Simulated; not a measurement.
## What BeGa2 (built on the sites of a database entry of SrGa2) distorts into

Wanted: the energy along a soft mode of BeGa2 (built on the sites of a database entry of SrGa2) and the structure at the end.

Program: an electronic-structure code. Level of theory: DFT LDA, scalar-relativistic, plane waves, norm-conserving pseudopotentials. Results are calculated unless marked as measured.

The structure was built from a prototype and need not be the compound's stable phase.

**1. The structure**

Symmetry: P6/mmm, No. 191, hexagonal system. The conventional cell has a = 4.409 Å, b = 4.409 Å, c = 2.556 Å, α = 90.00°, β = 90.00°, γ = 120.00°. Be has 2 Be at 2.56 Å and 12 Ga at 2.85 Å nearest. Nearest to Ga lie 5 Ga at 2.55 to 2.56 Å and 6 Be at 2.85 Å. Farther neighbours are not listed.

**2. Phonons on a q mesh**

The cell comes from relaxations at this level that are not shown. Stability and thermal properties need the whole zone. Linear response on a 2×2×2 q mesh gives force constants as far as a supercell of that size would.

Input file input.yaml:

```yaml
crystal:
  lattice:
    - [4.4085804018, -3.75e-06, 0.0]
    - [-2.2042869533, 3.8179444975, 0.0]
    - [0.0, 0.0, 2.5559013397]
  atoms:
    - { symbol: Be, position: [0.0, 0.0, 0.0] }
    - { symbol: Ga, position: [0.3333333333, 0.6666666667, 0.5] }
    - { symbol: Ga, position: [0.6666666667, 0.3333333333, 0.5] }
kpoints:
  mp_grid: { grid: [12, 12, 16] }
hamiltonian:
  xc: lda
  pseudopotentials: { kind: nc }
scf:
  occupations: { method: methfessel_paxton, width: 0.2 }
output:
  eigenvalues: true
phonons:
  method: dfpt
  qmesh: [2, 2, 2]
  temperatures: { t_max: 1000, t_step: 50 }
  qpath:
    path:
      - [[0.0, 0.0, 0.0], [0.5, 0.0, 0.0], [0.33333333, 0.33333333, 0.0], [0.0, 0.0, 0.0], [0.0, 0.0, 0.5], [0.5, 0.0, 0.5], [0.33333333, 0.33333333, 0.5], [0.0, 0.0, 0.5]]
      - [[0.5, 0.0, 0.5], [0.5, 0.0, 0.0]]
      - [[0.33333333, 0.33333333, 0.5], [0.33333333, 0.33333333, 0.0]]
    npoints: 10
```

Started as:

```
> dft run input.yaml --threads 8 --pin off --max-ram 14336MiB --backend cpu --events-out ev --progress --plain --runs-dir out
```

The program printed:

```text
Warning: phonons: the dynamical matrix that this run interpolates holds no multipole term above the dipole-dipole one, and a site of this crystal is no centre of inversion, so its interpolated transverse optical and acoustic branches and sound speeds can stay off near Gamma, and the density of states and the thermodynamics with them. What a run solves at a wave vector of phonons.qpoints, Gamma apart, where the deck admits one, is free of this, and under fd what a larger phonons.supercell samples
Engine: dft, aarch64-unknown-linux-gnu
Pseudopotentials: kind: nc
Pseudopotential: Be, nc, valence charge 4, recommended cutoff 1197.300995 eV (normal), Be.nc.paw (PseudoDojo's, or run here from an input of PseudoDojo's: the run reads no file of this project's for it)
Pseudopotential: Ga, nc, valence charge 13, recommended cutoff 1088.45545 eV (normal), Ga.nc.paw (PseudoDojo's, or run here from an input of PseudoDojo's: the run reads no file of this project's for it)
Functional definition: SPW92
  exchange = slater_x
  correlation = pw_c
Crystal: 3 atoms, lattice volume = 43.020 Å³
Basis set: ecut = 1197.300995 eV, 4011 PW (Γ), exchange–correlation on 100×100×60 points (8 copies of the dense FFT grid, shifted against one another)
Bands: 19, of which v1, the nominal top of the filled ones, is band 15 counted from 1 (14 counted from 0)
Symmetry: 24 space group operations
k-points: 171 of 2304
Non-local potential: Be, projectors of the file, l = 0: 2, l = 1: 2
Non-local potential: Ga, projectors of the file, l = 0: 2, l = 1: 2, l = 2: 2
Initial density: superposition of atomic densities (chi_scale 0.1, normalization cell, long waves kept (reshape's long-wave potential 0.00 eV rms))
Initial wavefunctions: pseudopotential atomic-orbital guess
Functional: x = slater, c = lda
SCF iter   1: F=—  HF=-4531.214599 eV  |F-HF|=—  |Δ(HF+E_count)|=         —  Δρ=3.30e-2  dr2=4.00e-1  ethr=3.10e-3  ⟨swp⟩=5.8  Hψ=15821  notcnv=0
preconditioner: auto → none  [metal: Δε(μ)=0.027 eV  Ē_g=14.952 eV  σ=0.200 eV  W_gap=0.12  n_scr=8 (ndim 8)  ℏωp=30.0 eV  f_vac=0.000  D(μ)=0.82/eV (n_scr^D=6)  sad-step TF]
SCF iter   2: F=—  HF=-4531.091993 eV  |F-HF|=—  |Δ(HF+E_count)|=   1.23e-1  S|Δr|=    0.00e0  Δρ=1.69e-2  dr2=1.14e-1  ethr=1.33e-3  ⟨swp⟩=1.1  Hψ=4627  notcnv=0
SCF iter   3: F=—  HF=-4531.054604 eV  |F-HF|=—  |Δ(HF+E_count)|=   3.74e-2  S|Δr|=    0.00e0  Δρ=2.90e-3  dr2=1.47e-3  ethr=3.80e-4  ⟨swp⟩=2.1  Hψ=5608  notcnv=0  defer=6
SCF iter   4: F=—  HF=-4531.054561 eV  |F-HF|=—  |Δ(HF+E_count)|=   4.31e-5  S|Δr|=    0.00e0  Δρ=8.45e-4  dr2=9.25e-4  ethr=4.91e-6  ⟨swp⟩=2.5  Hψ=5771  notcnv=0  defer=4
SCF iter   5: F=—  HF=-4531.054250 eV  |F-HF|=—  |Δ(HF+E_count)|=   3.11e-4  S|Δr|=    0.00e0  Δρ=2.58e-4  dr2=9.72e-6  ethr=3.08e-6  ⟨swp⟩=2.0  Hψ=3814  notcnv=0  defer=5
SCF iter   6: F=—  HF=-4531.054262 eV  |F-HF|=—  |Δ(HF+E_count)|=   1.19e-5  S|Δr|=    0.00e0  Δρ=5.49e-5  dr2=3.72e-7  ethr=3.24e-8  ⟨swp⟩=2.1  Hψ=5297  notcnv=0  defer=5
SCF iter   7: F=—  HF=-4531.054197 eV  |F-HF|=—  |Δ(HF+E_count)|=   6.45e-5  S|Δr|=    0.00e0  Δρ=7.10e-6  dr2=5.27e-9  ethr=1.24e-9  ⟨swp⟩=2.0  Hψ=5402  notcnv=0  defer=9
SCF iter   8: F=—  HF=-4531.054197 eV  |F-HF|=—  |Δ(HF+E_count)|=   2.32e-9  S|Δr|=    0.00e0  Δρ=4.91e-7  dr2=4.43e-11  ethr=1.76e-11  ⟨swp⟩=2.0  Hψ=5259  notcnv=0  defer=9
SCF iter   9: F=-4531.054197 eV  HF=-4531.054197 eV  |F-HF|=1.82e-12  |Δ(HF+E_count)|=  2.36e-11  S|Δr|=    0.00e0  Δρ=3.55e-8  dr2=2.22e-13  ethr=1.00e-12  ⟨swp⟩=6.7  Hψ=17120  notcnv=0
SCF 1 converged in 9 iterations: F = -4531.054197 eV  dr2 = 2.22e-13
Initial density: read from a saved state, or passed on in memory by an earlier SCF of this step, an earlier step, the calling program or the single point that the run made first
iter 1 solved again at ethr=7.86e-8 eV; its pass at ethr=3.10e-3 eV (dr2=2.36e-5 eV) is discarded
SCF iter   1: F=—  HF=-4531.054257 eV  |F-HF|=—  |Δ(HF+E_count)|=         —  Δρ=4.24e-7  dr2=1.74e-11  ethr=7.86e-8  ⟨swp⟩=3.0  Hψ=25779  notcnv=0
eigensolver tolerance schedule: the retry pair's looser diagonalisation over-reported the residual by 1353539.96 of it (diagonalisation noise at an unbounded share of the residual, at the tolerance the schedule requests for it); recorded, not acted on — ethr = c·dr2/N_el stays at c = 1.0e-1
preconditioner: auto → none  [metal: Δε(μ)=0.055 eV  Ē_g=15.640 eV  σ=0.200 eV  W_gap=0.23  n_scr=8 (ndim 8)  ℏωp=30.0 eV  f_vac=0.000  D(μ)=0.79/eV (n_scr^D=6)]
SCF iter   2: F=—  HF=-4531.054197 eV  |F-HF|=—  |Δ(HF+E_count)|=   5.90e-5  S|Δr|=    0.00e0  Δρ=2.76e-7  dr2=1.31e-11  ethr=1.00e-12  ⟨swp⟩=3.2  Hψ=8511  notcnv=0
SCF iter   3: F=-4531.054197 eV  HF=-4531.054197 eV  |F-HF|=4.55e-12  |Δ(HF+E_count)|=  5.46e-12  S|Δr|=    0.00e0  Δρ=1.63e-7  dr2=3.96e-12  ethr=1.00e-12  ⟨swp⟩=2.8  Hψ=8081  notcnv=0
SCF 2 converged in 3 iterations: F = -4531.054197 eV  dr2 = 3.96e-12
phonons: the bands overlap, so this run is a metal and interpolates without the dipole-dipole term. If the crystal is really an insulator or semiconductor, its LO-TO splitting is missing
NSCF: frozen V_eff on 171 k-points
WARN: eigensolver did not converge in 13 slots of this pass, the one above among them; of largest residual over every band (k=155): 1 band(s) unlocked (lowest unlocked band 18, counted from 0; max residual 2.81e-4 eV among the unlocked bands, 2.81e-4 eV over every band); of lowest unlocked band (k=57): band 18
NSCF: frozen V_eff on 666 k-points
DFPT response loops at q = (0, 0, 0) (fractional): preconditioner auto → Kerker (q_TF=auto, 2.569 Å⁻¹) (partly filled bands, converged f_vac=0.000); β = 1.00, the filter's whole step (`scf.mixing.beta` (0.50) is not read by the response loops under this deck's `scf.mixing.preconditioner`; to damp them name `kerker` or `kerker_dos`, under which they read `scf.mixing.beta`, and type it under 1.00, their step now; both keys bind the ground state too); Broyden in place of MSR1
NSCF: frozen V_eff on 1332 k-points
DFPT response loops at q = (0, 0, -0.5) (fractional): mixed as the last ones told, above
NSCF: frozen V_eff on 1332 k-points
DFPT response loops at q = (0, -0.5, 0) (fractional): mixed as the last ones told, above
NSCF: frozen V_eff on 1332 k-points
DFPT response loops at q = (0, -0.5, -0.5) (fractional): mixed as the last ones told, above
SCF converged after 9 iterations
Stability not checked: this state was not tested for a lower state beside it, because cold or Methfessel-Paxton smearing, or corrected tetrahedra, fill the levels in a way that the test cannot read (fill_not_monotonic; see scf.lower_state_search)
Free energy (F): -4531.054197 eV
Harris-Foulkes:  -4531.054197 eV  (|F-HF|=1.82e-12)
Internal energy: -4531.055121 eV  (E = F + TS)
E sigma→0 (E₀):  -4531.054428 eV
Entropy (-TS):   0.000924 eV (0.308 meV/atom)
Fermi energy:    11.370572 eV
--- Per-component energies (eV) ---
  E_band       = -201.362079
  E_kinetic    = 3631.673928
  E_local      = -3123.377178  (includes V_loc(G=0)·N_el)
  E_nonlocal   = -2291.037949
  E_hartree    = 1197.153050
  E_xc         = -1182.715917
  E_vxc        = -812.926950  (∫ρ·V_xc dr)
  E_ewald      = -2762.751055
  E_smearing   = 0.000924  (= −TS)
  E_closure    = 0.000000  (closes the sum)
  Σ components = -4531.054197   (vs F -4531.054197, Δ=0.00e0)
--- Band table (eV; the first three rows and the last of 171) ---
  k-point 0: bands = [... 11 lower, -0.7007, 8.8008, 9.4172, 9.4172, 10.0302, 10.0302, 11.4175, 19.6602]
  k-point 1: bands = [... 11 lower, -0.6132, 8.8748, 9.5150, 9.5150, 10.1178, 10.1178, 11.4605, 18.6610]
  k-point 2: bands = [... 11 lower, -0.3485, 9.0988, 9.8053, 9.8053, 10.3798, 10.3798, 11.5856, 16.7018]
  k-point 170: bands = [... 11 lower, 7.7348, 7.7348, 8.1228, 8.4173, 8.4173, 11.6385, 16.3155, 17.2572]
--- Phonons (Γ-DFPT): 4 representative perturbations + reference (Σ response iterations 12) ---
  ASR residual: 3.541e-5 → 0.000e0 eV/Å²; symmetrization residual: 5.428e-6 eV/Å²
  ASR residual per site (eV/Å²): 1.63e-5 3.54e-5 3.54e-5
  Γ frequencies (cm⁻¹): -58.65 -58.65 -42.99 0.00 0.00 0.00 20.16 192.71 192.71
--- Phonons (arbitrary-q DFPT): 4 irreducible q on the 2×2×2 mesh ---
  q = [0.0000, 0.0000, 0.0000] (star 1, of the zone-centre solve; hermiticity 2.27e-6, symmetrization 3.20e-7): -58.65 -58.65 -42.99 -0.00 -0.00 0.00 20.16 192.71 192.71
  q = [0.0000, 0.0000, -0.5000] (star 1, 4 solved perturbations in 1674 linear systems a pass and spin channel, the states on 666 of 2304 k-point pairs; hermiticity 1.92e-7, symmetrization 9.59e-8, the responses' own estimated error 1.5e-5 eV/Å²): -183.18 -183.18 -49.98 -49.98 119.06 155.05 155.05 197.10 235.33
  q = [0.0000, -0.5000, 0.0000] (star 3, 6 solved perturbations in 3438 linear systems a pass and spin channel, the states on 666 of 2304 k-point pairs; hermiticity 2.03e-7, symmetrization 1.77e-7, the responses' own estimated error 1.9e-5 eV/Å²): -153.44 -117.48 -67.54 -51.19 -35.17 -34.09 99.68 172.92 213.04
  q = [0.0000, -0.5000, -0.5000] (star 3, 6 solved perturbations in 3438 linear systems a pass and spin channel, the states on 666 of 2304 k-point pairs; hermiticity 1.29e-7, symmetrization 9.68e-8, the responses' own estimated error 1.6e-5 eV/Å²): -118.70 -71.74 27.61 83.48 134.56 182.95 185.86 216.16 232.66
  sum rule: each row above includes the acoustic sum rule's correction from the zone centre's row sums; it moved no ω² by more than (0.70 cm⁻¹)²
  mesh force constants: q→R imaginary residual 1.70e-17; ASR residual 3.541e-5 → 0.000e0 eV/Å²; symmetrization residual 7.105e-15 eV/Å²
  interpolated dispersion: 93 rows × 9 modes
  density of states and harmonic sums: on the 16×16×24 q-mesh, interpolated from the force constants of a 2×2×2 supercell (no non-analytic term)
  largest difference from the sums on the solved wave vectors: F 8.98e-2 eV, S 1.36e-4 and C_V 4.76e-5 eV/K
  zero-point energy: 0.048053 eV/cell   skipped modes (ω ≤ 0): 1480, of them read as no rigid motion or as one in doubt: 1477 (3.708e0 modes/cell left out, lowest -183.18 cm⁻¹)   left out of the sums: 4.12e-1 of the cell's modes: C_V's classical limit lies that fraction below 3 k_B per atom; for a crystal, a wire or a layer, F and S can be off by more, and a phonons.interpolated_qmesh denser along its periods is the remedy for the sampling
```

Run time: 5.4 min. Hardware: 8 threads of Arm Neoverse V2, shared host; peak memory 4.6 GiB.

This step gave:

```yaml
volume_per_atom: 14.34 Å³
gap_on_the_k_mesh: 0 eV
sum_rule_residual_before_enforcement: 3.54e-5 eV/Å²
lowest_frequency_on_the_path: -183.2 cm⁻¹
point_group: 6/mmm
highest_frequency_on_the_path_or_at_a_solved_wavevector: 235.3 cm⁻¹
highest_optical_mode_at_the_zone_centre_no_lo_to_term: 192.7 cm⁻¹
lowest_optical_zone_centre_mode: -58.65 cm⁻¹
lowest_mode_on_the_q_mesh_acoustic_modes_at_gamma_apart: -183.2 cm⁻¹
```

Frequencies (cm⁻¹) solved at each irreducible wavevector; negative means imaginary. Frequencies by wavevector, by row:

```tsv
q in reciprocal lattice units	star	mode 1	mode 2	mode 3	mode 4	mode 5	mode 6	mode 7	mode 8	mode 9
0 0 0	1	-58.6	-58.6	-43	0	0	0	20.2	192.7	192.7
0 0 -0.5	1	-183.2	-183.2	-50	-50	119.1	155.1	155.1	197.1	235.3
0 -0.5 0	3	-153.4	-117.5	-67.5	-51.2	-35.2	-34.1	99.7	172.9	213
0 -0.5 -0.5	3	-118.7	-71.7	27.6	83.5	134.6	182.9	185.9	216.2	232.7
```

Interpolated from a 2×2×2 q mesh, rough between the solved points. The phonon branches at the labelled points (cm⁻¹):

```tsv
point	branch 1	branch 2	branch 3	branch 4	branch 5	branch 6	branch 7	branch 8	branch 9
Γ	-59	-59	-43	0	0	0	20	193	193
halfway	-112	-94	-52	-50	-26	-20	64	186	203
M	-153	-118	-68	-51	-35	-34	100	173	213
halfway	-158	-112	-75	-70	-36	-35	118	168	212
K	-162	-96	-96	-81	-37	-37	148	148	212
halfway	-124	-98	-61	-55	-28	-24	78	184	204
Γ	-59	-59	-43	0	0	0	20	193	193
halfway	-136	-136	-36	-36	79	140	166	175	175
A	-183	-183	-50	-50	119	155	155	197	235
halfway	-154	-127	-63	22	143	164	170	205	235
L	-119	-72	28	84	135	183	186	216	233
halfway	-101	-73	-5	97	135	167	198	219	231
H	-74	-57	-57	122	122	160	204	225	225
halfway	-143	-113	-66	43	151	154	180	208	234
A	-183	-183	-50	-50	119	155	155	197	235
jump to L	-119	-72	28	84	135	183	186	216	233
halfway	-91	-87	-70	46	93	151	165	166	198
M	-153	-118	-68	-51	-35	-34	100	173	213
jump to H	-74	-57	-57	122	122	160	204	225	225
halfway	-84	-84	-77	45	136	136	160	160	202
K	-162	-96	-96	-81	-37	-37	148	148	212
```

The phonon branches as a text plot (rows in cm⁻¹):

```
    227 |                      *******************       *
    209 |   **********        *    ***** ******  **  ************
    192 |***         ******  * ****   ***  **  ******      *
    174 |   ****   **      ****    *****     *   *** ****
    157 |       ***          *******    *********  **    ** *
    139 |        **        **     ******* ** **      *     ******
    122 |       *  *       *    **       *     ****  *   *** *
    105 |     **          *   **        * *        *  ***     *
     87 |    *      *     * **        **   *     *****
     70 |   *        *     *         *      *         *        *
     52 |  *          *             *               * *     *
     35 | *              **           *
     17 |**            **          *   *               *
      0 |*            ***                    *         *        *
    -18 |****        *** **             *
    -35 | *********** * ** ***    *       *   *  *      *
    -52 |*******    *****     *****  *   *    *** *   ****
    -70 | *  ****  **  * *         ***********   *************
    -87 | **     *** **                 *   *       **      *****
   -105 |  **   ******    *            *   *      ** *          *
   -122 |   ****           *       * **     *    *    ***     *
   -140 |    *      *       *       *        *        *        *
   -157 |     ******         **   **         **        **       *
   -174 |                      ****           ***
         Γ    M  K      Γ       A     L  H     A|L     M|H      K
```

Symmetry leaves 4 wavevectors to solve. The lowest mode among them, the acoustic zeros apart, lies at q = (0, 0, -0.5) and is imaginary, 183.2i cm⁻¹, so the energy falls along it.

**3. The mode frozen in, largest atomic shift 0 Å**

The mode followed lies at q = (0, 0, -0.5) with frequency 183.2i cm⁻¹ and is 2-fold degenerate, the softest among the wavevectors solved. At small amplitude the distorted cell has space group no. 63 by a symmetry search on the positions. The undistorted cell that holds it gives the zero of energy on the same k mesh.

System of this step: BeGa2 (built on the sites of a database entry of SrGa2). The structure is hexagonal, space group P6/mmm (No. 191). The conventional cell has a = 4.409 Å, b = 4.409 Å, c = 2.556 Å, α = 90.00°, β = 90.00°, γ = 120.00°. Nearest to Be lie 2 Be at 2.56 Å and 12 Ga at 2.85 Å. Nearest to Ga lie 5 Ga at 2.55 to 2.56 Å and 6 Be at 2.85 Å. Farther neighbours are not listed.

Input file input.yaml:

```yaml
crystal:
  lattice:
    - [2.2042869533, -3.8179444975, 0.0]
    - [-2.2042934485, -3.8179407476, 0.0]
    - [0.0, 0.0, -5.1118026794]
  atoms:
    - { symbol: Be, position: [0.0, 0.0, 0.0] }
    - { symbol: Be, position: [0.0, 0.0, 0.5] }
    - { symbol: Ga, position: [0.6666666667, 0.6666666667, 0.25] }
    - { symbol: Ga, position: [0.6666666667, 0.6666666667, 0.75] }
    - { symbol: Ga, position: [0.3333333333, 0.3333333333, 0.25] }
    - { symbol: Ga, position: [0.3333333333, 0.3333333333, 0.75] }
kpoints:
  mp_grid: { grid: [9, 9, 8] }
hamiltonian:
  xc: lda
  pseudopotentials: { kind: nc }
scf:
  occupations: { method: methfessel_paxton, width: 0.2 }
output:
  forces: true
  stress: true
  eigenvalues: true
```

The program printed:

```text
[...]
Crystal: 6 atoms, lattice volume = 86.040 Å³
Basis set: ecut = 1197.300995 eV, 8045 PW (Γ)
Bands: 36, of which v1, the nominal top of the filled ones, is band 30 counted from 1 (29 counted from 0)
Symmetry: 48 space group operations
[...]
k-points: 60 of 648
[...]
k-point 0: bands = [... 26 lower, 9.4149, 9.4149, 10.0316, 10.0316, 11.4203, 13.1548, 13.6102, 13.6688, ... 8 higher]
  k-point 1: bands = [... 26 lower, 9.5127, 9.5127, 10.1192, 10.1192, 11.4634, 12.5574, 13.3100, 13.3100, ... 8 higher]
  k-point 2: bands = [... 26 lower, 9.8030, 9.8030, 10.3812, 10.3812, 11.5885, 11.5975, 12.5325, 12.5325, ... 8 higher]
  k-point 59: bands = [... 26 lower, 5.7110, 5.7110, 14.1931, 14.1931, 14.1931, 14.1931, 14.7628, 14.7628, ... 8 higher]
[key lines of the parts left out:]
SCF converged after 8 iterations
Free energy (F): -9062.079865 eV
Fermi energy:    11.315169 eV
P = ⅓ Tr σ = -0.0076 GPa (-0.076 kbar)
```

Run time: 5 s. Hardware: 8 threads; peak memory 1.2 GiB; 39 s of CPU time.

This step gave:

| Quantity | Value |
| --- | --- |
| pressure | -0.007650 GPa |
| energy from the undistorted cell | 0 meV/atom |

The run ends at a pressure of -0.01 GPa.

**4. The mode frozen in, largest atomic shift 0.45 Å**

The atoms are moved along the unstable eigenvector, the largest shift by 0.45 Å, with the cell fixed.

input.yaml, as its differences from that of step 3:

```diff
@@ -6,4 +6,4 @@
   atoms:
-    - { symbol: Be, position: [0.0, 0.0, 0.0] }
-    - { symbol: Be, position: [0.0, 0.0, 0.5] }
+    - { symbol: Be, position: [0.1178645267, -0.0589322633, 0.0] }
+    - { symbol: Be, position: [-0.1178645267, 0.0589322633, 0.5] }
     - { symbol: Ga, position: [0.6666666667, 0.6666666667, 0.25] }
```

The program printed:

```text
[...]
Crystal: 6 atoms, lattice volume = 86.040 Å³
Basis set: ecut = 1197.300995 eV, 8045 PW (Γ)
Bands: 36, of which v1, the nominal top of the filled ones, is band 30 counted from 1 (29 counted from 0)
Symmetry: 8 space group operations
[...]
k-points: 125 of 648
[...]
k-point 0: bands = [... 26 lower, 8.9318, 9.0119, 10.2113, 10.4571, 11.3856, 12.9514, 13.4709, 13.4851, ... 2 higher]
  k-point 1: bands = [... 26 lower, 9.0248, 9.1030, 10.2800, 10.5367, 11.4177, 12.3729, 13.1312, 13.1421, ... 2 higher]
  k-point 2: bands = [... 26 lower, 9.2975, 9.3662, 10.4581, 10.7681, 11.3568, 11.5831, 12.4219, 12.4488, ... 2 higher]
  k-point 124: bands = [... 26 lower, 7.2219, 7.2219, 10.4389, 10.4389, 14.2051, 14.2051, 15.4295, 15.4295, ... 2 higher]
[key lines of the parts left out:]
SCF converged after 8 iterations
Free energy (F): -9062.178618 eV
Fermi energy:    11.247876 eV
P = ⅓ Tr σ = 1.2868 GPa (12.868 kbar)
```

Wall time 8.6 s (8 threads); peak memory 1.5 GiB.

Numbers from this step:

```yaml
pressure: 1.287 GPa
energy_from_the_undistorted_cell: -16.48 meV/atom
```

The energy, extrapolated to zero smearing, is -16.48 meV/atom against the undistorted cell.

The run ends at a pressure of 1.29 GPa, with forces up to 0.32 eV/Å.

**5. Energy along the mode, all amplitudes (two of the runs are shown above)**

An imaginary frequency means negative curvature, so the energy should fall and then rise again as anharmonic terms take over.

This step gave:

```
depth at the lowest point sampled  : 16.48 meV/atom
largest atomic shift at that point : 0.45 Å
```

The energy from the parent by largest atomic shift:

```tsv
largest atomic shift (Å)	energy from the parent (meV/atom)
0.000	0
0.040	-0.237
0.080	-0.951
0.140	-2.89
0.220	-6.72
0.320	-12.1
0.450	-16.5
0.600	-10.1
```

Displacement at unit largest shift by atom:

```tsv
atom	x (Å)	y (Å)	z (Å)	size
Be1	0.866	-0.500	0.000	1.000
Be2	-0.866	0.500	0.000	1.000
Ga3	0.000	0.000	0.000	0.000
Ga4	0.000	0.000	0.000	0.000
Ga5	0.000	0.000	0.000	0.000
Ga6	0.000	0.000	0.000	0.000
```

The lowest of the steps tried is at 0.45 Å, 16.5 meV/atom below the parent; the bottom of the well need not coincide with a step.

(Continued in part 2 of 3.)

[Logs are printed without paths, hosts, clocks, repeated set-up lines and the standing remarks that a program may print on its own settings, such as how far it seeks lower states.]

[Hosts, paths, dates, database ids (printed as entryN), source tags and the programs' standing remarks are cut or masked in the printed files.]
